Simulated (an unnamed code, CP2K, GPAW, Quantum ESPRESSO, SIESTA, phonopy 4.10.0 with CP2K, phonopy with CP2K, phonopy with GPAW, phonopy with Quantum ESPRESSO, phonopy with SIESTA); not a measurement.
# ScB3 (Pm-3m): frozen phonons in the unit cell, part 3 of 3

Is this structure of ScB3 (Pm-3m) stable at the zone centre, and do the programs agree?

Quantum ESPRESSO 7.5; DFT PBE, plane waves, GBRV ultrasoft pseudopotentials (first level; the others are named where they enter).

So far, highest optical zone-centre mode (no LO-TO term) (cm⁻¹): step 5 (from forces to phonons, Quantum ESPRESSO PBE (own cell)) 614; step 8 (from forces to phonons, GPAW PBE (own cell)) 617; step 12 (force constants by phonopy, SIESTA PBE DZP (own cell)) 608.

The structure was built from a prototype and need not be the compound's stable phase.

## Step 15: Displaced cells, CP2K PBE DZVP-MOLOPT-SR-GTH (own cell)

Level of this step: DFT PBE, Gaussian and plane waves, DZVP-MOLOPT-SR-GTH basis, GTH pseudopotentials (CP2K).

forces.py reads:

```python
import os
import numpy as np
from ase.io import read, write
from ase.units import Rydberg
from ase.calculators.cp2k import CP2K
from glob import glob

INP = '''&FORCE_EVAL
 &DFT
  &XC
   &XC_FUNCTIONAL PBE
   &END
  &END
  &MGRID
   REL_CUTOFF 60
  &END
  &QS
   EPS_DEFAULT 1E-12
  &END
  &KPOINTS
   SCHEME MONKHORST-PACK 12 12 12
   GAMMA_CENTERED T
  &END
  &SCF
   EPS_SCF 2E-8
   SCF_GUESS ATOMIC
   ADDED_MOS 8
   &DIAGONALIZATION
   &END
   &MIXING
    METHOD BROYDEN_MIXING
    ALPHA 0.2
    NBUFFER 10
   &END
   &SMEAR
    METHOD FERMI_DIRAC
    ELECTRONIC_TEMPERATURE 1160
   &END
  &END
 &END
&END'''

def calculator(label):
    return CP2K(command='mpirun -n 4 cp2k.psmp -s', label=label, xc=None, basis_set='DZVP-MOLOPT-SR-GTH', basis_set_file='BASIS_MOLOPT',
                potential_file='GTH_POTENTIALS', pseudo_potential='GTH-PBE', cutoff=800 * Rydberg, max_scf=200,
                stress_tensor=False, print_level='MEDIUM', inp=INP)

forces = []
for name in sorted(glob('POSCAR-*')):
    atoms = read(name, format='vasp')
    atoms.calc = calculator(name.replace('POSCAR', 'disp'))
    forces.append(atoms.get_forces())
    print(name, 'energy', round(atoms.get_potential_energy(), 6), 'eV  largest force', round(float(abs(forces[-1]).max()), 5), 'eV/A', flush=True)
    atoms.calc.close()
np.save('forces.npy', np.array(forces))
```

POSCAR reads:

```
Sc B 
 1.0000000000000000
     3.3138859999999992    0.0000000000000000    0.0000000000000000
     0.0000000000000000    3.3138859999999992    0.0000000000000000
     0.0000000000000000    0.0000000000000000    3.3138859999999992
 Sc  B  
   1   3
Direct
  0.0000000000000000  0.0000000000000000  0.0000000000000000
  0.0000000000000000  0.4999999999999999  0.4999999999999999
  0.4999999999999999  0.0000000000000000  0.4999999999999999
  0.4999999999999999  0.4999999999999999  0.0000000000000000
```

displace.py reads:

```python
import phonopy
from phonopy.interface.calculator import read_crystal_structure, write_supercells_with_displacements

cell, info = read_crystal_structure('POSCAR', interface_mode='vasp')
ph = phonopy.Phonopy(cell, supercell_matrix=[1, 1, 1], primitive_matrix='P')
ph.generate_displacements(distance=0.02)
write_supercells_with_displacements('vasp', ph.supercell, ph.supercells_with_displacements)
ph.save('phonopy_disp.yaml')
print(len(ph.supercells_with_displacements), 'displaced supercells of', len(ph.supercell), 'atoms')
```

Run with:

```console
$ python displace.py
$ python forces.py
```

The program printed:

```text
POSCAR-001 energy -1499.072838 eV  largest force 0.46672 eV/A
POSCAR-002 energy -1499.077318 eV  largest force 0.15489 eV/A
```

Worked out from the results:

```yaml
net_force_left_over_by_displaced_cell: 4.10e-4, 1.20e-4 eV/Å
```

The largest force components lie between 0.15 and 0.47 eV/Å.

## Step 16: Force constants by phonopy, CP2K PBE DZVP-MOLOPT-SR-GTH (own cell)

phonons.py reads:

```python
import numpy as np
import phonopy

ph = phonopy.load('phonopy_disp.yaml', produce_fc=False, is_nac=False)
f = np.load('forces.npy')
ph.forces = f - f.mean(axis=1, keepdims=True)
ph.produce_force_constants()
ph.symmetrize_force_constants()
ph.run_qpoints([[0, 0, 0]])
print('THz', np.round(ph.qpoints.frequencies[0], 3))
ph.set_irreps([0, 0, 0], degeneracy_tolerance=0.05)
ph.show_irreps()
```

Run with:

```console
$ python phonons.py
```

The program printed:

```text
THz [-12.225 -12.225 -12.225  -0.      0.      0.     11.309  11.309  11.309
  18.491  18.491  18.491]

-------------------------------
  Irreducible representations
-------------------------------
q-point: [0. 0. 0.]
Point group: m-3m
Point group at q-point: m-3m

Original rotation matrices:

     1         2         3         4         5         6
 --------  --------  --------  --------  --------  --------
  1  0  0  -1  0  0   0 -1  0   0  1  0  -1  0  0   1  0  0
  0  1  0   0 -1  0   1  0  0  -1  0  0   0 -1  0   0  1  0
  0  0  1   0  0 -1   0  0  1   0  0 -1   0  0  1   0  0 -1

     7         8         9        10        11        12
 --------  --------  --------  --------  --------  --------
[...]
13        14        15        16        17        18
 --------  --------  --------  --------  --------  --------
[...]
37        38        39        40        41        42
[...]
43        44        45        46        47        48
[...]
Transformation matrix:

 1.000  0.000  0.000
 0.000  1.000  0.000
[...]
C4^2       sgh       C2        sgd       C3        S6
[...]
C2        sgd       C3        S6        C4        S4
[...]
C3        S6        C2        sgd       C3        S6
[...]
C4        S4        C3        S6        C4        S4
[...]
C3        S6        C2        sgd       C3        S6
 --------  --------  --------  --------  --------  --------
[...]
C2        sgd       C3        S6        C4        S4
 --------  --------  --------  --------  --------  --------
[...]
0  0 -1   0  0  1   0  0 -1   0  0  1   0  0 -1   0  0  1
  0 -1  0   0  1  0  -1  0  0   1  0  0   0  1  0   0 -1  0

Character table:

  1 ( -12.225): T1u
    ( 3,   0.0) ( 3, 180.0) ( 1,   0.0) ( 1, 180.0) ( 1, 180.0) ( 1,   0.0)
    ( 1,   0.0) ( 1, 180.0) ( 1, 180.0) ( 1,   0.0) ( 1, 180.0) ( 1,   0.0)
    ( 1, 180.0) ( 1,   0.0) ( 1, 180.0) ( 1,   0.0) ( 0,   0.0) ( 0,   0.0)
[...]
4 (  -0.000): T1u
[...]
7 (  11.309): T2u
[...]
10 (  18.491): T1u
[...]
( 0,   0.0) ( 0,   0.0) ( 1, 180.0) ( 1,   0.0) ( 0,   0.0) ( 0,   0.0)
    ( 1, 180.0) ( 1,   0.0) ( 0,   0.0) ( 0,   0.0) ( 1,   0.0) ( 1, 180.0)
```

Numbers from this step:

```yaml
highest_optical_zone_centre_mode_no_lo_to_term: 616.8 cm⁻¹
lowest_optical_zone_centre_mode: -407.8 cm⁻¹
```

No LO-TO term; unit eigenvectors of the mass-weighted matrix. Modes at Γ, with each element's share of the kinetic energy (negative means imaginary):

```tsv
mode	frequency (cm⁻¹)	symmetry	Sc %	B %
1	-407.8	T1u	3	97
2	-407.8	T1u	3	97
3	-407.8	T1u	3	97
4	0.0	T1u	58	42
5	0.0	T1u	58	42
6	0.0	T1u	58	42
7	377.2	T2u	0	100
8	377.2	T2u	0	100
9	377.2	T2u	0	100
10	616.8	T1u	39	61
11	616.8	T1u	39	61
12	616.8	T1u	39	61
```

The highest optical mode goes from 614.1 cm⁻¹ in the first level to 616.8 cm⁻¹, in a cell 0.3 % smaller, which alone would push it that way.

## Step 17: The two compared: Quantum ESPRESSO PBE GBRV ultrasoft 40 (own cell) and CP2K PBE DZVP-MOLOPT-SR-GTH 800 (own cell)

Numbers from this step:

```
root-mean-square difference : 3.63 cm⁻¹
largest difference          : 5.62 cm⁻¹
```

Optical modes, paired by symmetry label. Frequencies side by side, by row:

```tsv
q (reciprocal lattice)	mode	Quantum ESPRESSO PBE GBRV ultrasoft 40 (own cell) (cm⁻¹)	CP2K PBE DZVP-MOLOPT-SR-GTH 800 (own cell) (cm⁻¹)
0 0 0	1	-413.4	-407.8
0 0 0	2	-413.4	-407.8
0 0 0	3	-413.4	-407.8
0 0 0	7	376.3	377.2
0 0 0	8	376.3	377.2
0 0 0	9	376.3	377.2
0 0 0	10	614.1	616.8
0 0 0	11	614.1	616.8
0 0 0	12	614.1	616.8
```

The largest difference on the solved modes is 5.6 cm⁻¹, 0.92 % of the first level's highest frequency, on a mode that goes from 413i to 408i cm⁻¹.

## Step 18: The ladder

Results are set side by side.

Optical modes at the zone centre, no LO-TO term. Levels:

```tsv
level	volume (Å³/atom)	highest (cm⁻¹)	median (cm⁻¹)	lowest optical (cm⁻¹)	imaginary modes
Quantum ESPRESSO PBE GBRV ultrasoft 40 (own cell)	9.13	614.1	376.3	-413.4	3
GPAW PBE 650 (own cell)	9.118	616.9	379.6	-409.4	3
SIESTA PBE DZP (own cell)	9.048	608.1	364.9	-425.1	3
CP2K PBE DZVP-MOLOPT-SR-GTH 800 (own cell)	9.098	616.8	377.2	-407.8	3
```

The highest mode spans 608.1 to 616.9 cm⁻¹ over the rows.

## Step 19: Summary of results

| Property | Result |
| --- | --- |
| space group after relaxation | Pm-3m |
| highest and lowest optical mode, Quantum ESPRESSO PBE GBRV ultrasoft 40 (own cell) | 614 and -413 cm⁻¹ |
| highest and lowest optical mode, GPAW PBE 650 (own cell) | 617 and -409 cm⁻¹ |
| highest and lowest optical mode, SIESTA PBE DZP (own cell) | 608 and -425 cm⁻¹ |
| highest and lowest optical mode, CP2K PBE DZVP-MOLOPT-SR-GTH 800 (own cell) | 617 and -408 cm⁻¹ |
| highest optical zone-centre mode (no LO-TO term) (first level) | 614.1 cm⁻¹ |

In words: With Quantum ESPRESSO PBE the optical modes of ScB3 at the zone centre run from 413i to 614 cm⁻¹, so the structure is a saddle point at this level. Each in its own relaxed cell, GPAW PBE 650 misses Quantum ESPRESSO PBE GBRV ultrasoft 40 by 0.55 %, and SIESTA PBE DZP, the farthest, misses it by 1.6 % of its highest frequency (root mean square). Of the further levels GPAW PBE 650 (own cell) and CP2K PBE DZVP-MOLOPT-SR-GTH 800 (own cell) stand closest, 0.27 % apart by the same measure, nearer to each other than either is to the first. Imaginary modes count as negative numbers here; near zero a small change of the force constants moves a frequency far, so these shares overstate differences in soft modes and another measure could rank the levels otherwise. Every level has imaginary modes at the zone centre, so this structure is a saddle point. These are harmonic frequencies at zero temperature: anharmonic shifts and linewidths and thermal expansion are left out. In a metal the frequencies hang on the k mesh and the smearing, most of all near Kohn anomalies. The structure is a hypothetical one, built on a prototype. The electrons are smeared by 0.0999611 and 0.1 eV in the forces, which acts like an electron temperature; in a metal or semimetal, modes can move by several per cent with it and with the k mesh.

[Host names and launcher messages were left out of these logs when they were recorded.]

[Logs are printed without paths, hosts, clocks, repeated set-up lines and the standing remarks that a program may print on its own settings, such as how far it seeks lower states.]

[Hosts, paths, dates, database ids (printed as entryN), source tags and the programs' standing remarks are cut or masked in the printed files.]
